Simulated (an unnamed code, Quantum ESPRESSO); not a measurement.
# Ballistic conductance of 12 planar junctions in two codes

Do pwcond's layer matching and a second code's give the same conductance at the Fermi level?

How it was computed: Quantum ESPRESSO 7.5 (pw.x, pwcond.x; lead and junction from one periodic cell, ewind 4 Ry, epsproj 1e-5, nz1 7) and the unnamed code (PAW) on the same atoms and the same mesh across the current. Geometries are as built. G counts both spins, in G₀ = 2e²/h = 77.48 µS.

Results:

```tsv
junction	level of pw.x	lead channels per spin	pwcond (G₀)	unnamed code (G₀)	ratio	area over G (fΩ m²)
Rh(111) with an extrinsic fault ‡	PBEsol, GBRV ultrasoft	1.62	1.42	1.56	0.91	0.579
Rh(111) with two intrinsic faults two layers apart	PBE, GBRV ultrasoft	1.74	1.4	1.41	0.99	0.587
Pt(111) with an intrinsic fault	PBE, GBRV ultrasoft	2.14	1.37	1.37	1.00	0.643
Al(111) with an intrinsic fault ‡	PBE, GBRV ultrasoft	1.38	1.23	1.14	1.08	0.74
Al(111) with two intrinsic faults two layers apart	PBE, GBRV ultrasoft	1.51	1.21	1.23	0.99	0.752
4 layers of Cu in Pb(100), on the host's sites	PBE, GBRV ultrasoft	1.55	1.19	1.19	1.00	1.37
Ir(111) with a thin twin lamella	PBE, GBRV ultrasoft	1.46	1.16	1.12	1.04	0.719
Pb(111) with an extrinsic fault	PBE, GBRV ultrasoft	1.14	1.03	1.11	0.93	1.38
Pb(111) with two intrinsic faults two layers apart	PBE, GBRV ultrasoft	1.28	1.02	1.1	0.93	1.39
Al(111) with a twin lamella	PBEsol, GBRV ultrasoft	1.26	1.01	1.01	1.01	0.9
1 layer of MgO(001) between Pt(100) leads	LDA, GBRV ultrasoft	2.38	0.975	0.958	1.02	1.04
vacuum gap of 4.0 Å between two K(100) faces	PBE, GBRV ultrasoft	1.21	0.962	0.935	1.03	3.74
```

**Reading.** The conductance spans 0.962 to 1.42 G₀. The codes agree within 5 % on 8 and within 15 % on 12 of 12 junctions; the widest gap is a ratio of 0.91 (Rh(111) with an extrinsic fault ‡). By hand, for the first row: A/G = 6.352e−20 m² / (1.42 × 7.748e−5 S) = 0.579 fΩ m².

What the numbers leave out: ‡ marks rows that fail one of these tests: mean channel counts within 15 %, counts alike on 88 % of the mesh's weight, T within a factor of two, a step under 100 meV across the lead's period. They stay in the counts above, and unmarked rows can lie close to these limits. Rows without a moment ran or ended unpolarised, and spin-orbit coupling is left out. Leads are short, and the mesh across the current differs between rows and was not tested: the channel count of one lead shows how much it matters. Vacuum gaps count between atomic planes. Rows were grouped by the size of G.

Wall times in the study that this comes from, which may hold more runs than are used here, on shared hosts:

| program | run | level | formula | atoms | k-mesh | cutoff | hardware | runs | wall time |
| --- | --- | --- | --- | --- | --- | --- | --- | --- | --- |
| unnamed code | SCF and transmission | PBEsol | Rh | 22 | 10×10×1 | 420 eV | 8 threads of Arm Neoverse N1 | 1 | 24 s |
| unnamed code | SCF and transmission | PBE | Rh | 22 | 10×10×1 | 420 eV | 8 threads of Arm Neoverse N1 | 1 | 23 s |
| unnamed code | SCF and transmission | PBE | various | 16 to 21 | 7×7×1 to 10×10×1 | 420 eV | 4 threads of Arm Neoverse V2 | 4 | 18 to 26 s each |
| unnamed code | SCF and transmission | PBE | Al | 20 to 22 | 10×10×1 | 420 eV | 2 threads of Arm Neoverse V1 | 2 | 19 to 20 s each |
| unnamed code | SCF and transmission | PBE | Pb | 16 | 8×8×1 | 420 eV | 4 threads of Arm Neoverse V1 | 1 | 36 s |
| unnamed code | SCF and transmission | PBEsol | Al | 25 | 10×10×1 | 420 eV | 2 threads of Arm Neoverse N1 | 1 | 69 s |
| unnamed code | SCF and transmission | LDA | MgPt17O | 19 | 8×8×1 | 420 eV | 4 threads of Arm Neoverse V1 | 1 | 25 s |
| unnamed code | SCF and transmission | PBE | K | 12 | 5×5×1 | 420 eV | 2 threads of Arm Neoverse V2 | 1 | 6.2 min |

Each time is that of one step. Some steps read the files of earlier runs, which need not all be listed here.

[Logs are printed without paths, hosts, clocks, repeated set-up lines and the standing remarks that a program may print on its own settings, such as how far it seeks lower states.]
